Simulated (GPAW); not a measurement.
Entries from a set of simulations; values are calculated unless marked as measured.

```json
{"subject": "CrSi2P4 monolayer in an electric field", "lattice_ang": [[3.4139, -0.0, 0.0], [-1.7069, 2.9565, 0.0], [0.0, 0.0, 23.3019]], "atoms": [["P", 1.0, 1.0, 0.3004], ["Si", 0.3333, 0.6667, 0.3459], ["P", 0.3333, 0.6667, 0.4434], ["Cr", 1.0, 0.0, 0.5], ["P", 0.3333, 0.6667, 0.5566], ["Si", 0.3333, 0.6667, 0.6541], ["P", 0.0, 1.0, 0.6996]], "method": "GPAW, PAW setups; slab in vacuum (and 2 further levels or steps)", "program": "GPAW 26.7.0", "settings_of_one_run": "mode pw, cutoff 400 eV, PBE, k mesh (9, 9), fermi-dirac smearing, smearing width 0.05 eV, nbands 200, dipole on, probe 4.8 Å, vac 7 Å", "cost": "9 runs, 35 min in all on 1 thread of Arm Neoverse V2, shared host (the runs of this entry)", "notes": "This run has no spin polarisation, although Cr can carry a moment. The runs had no spin polarisation, so a magnetic state, which thin layers of d-metal atoms can have, wasn’t tested. The layer’s cell and atoms come from the relaxation; spin-orbit coupling and temperature are left out.", "results": {"work_function_upper_and_lower_face": "5.205 and 5.198 eV", "dipole_along_the_normal": "-2.9e-4 e Å", "induced_dipole_per_field": "0.625 e Å per V/Å", "out_of_plane_polarisability_per_area_alpha_eps_0_a": "11.2 Å"}}
```

[Logs are printed without paths, hosts, clocks, repeated set-up lines and the standing remarks that a program may print on its own settings, such as how far it seeks lower states.]

[Hosts, paths, dates, database ids (printed as entryN), source tags and the programs' standing remarks are cut or masked in the printed files.]
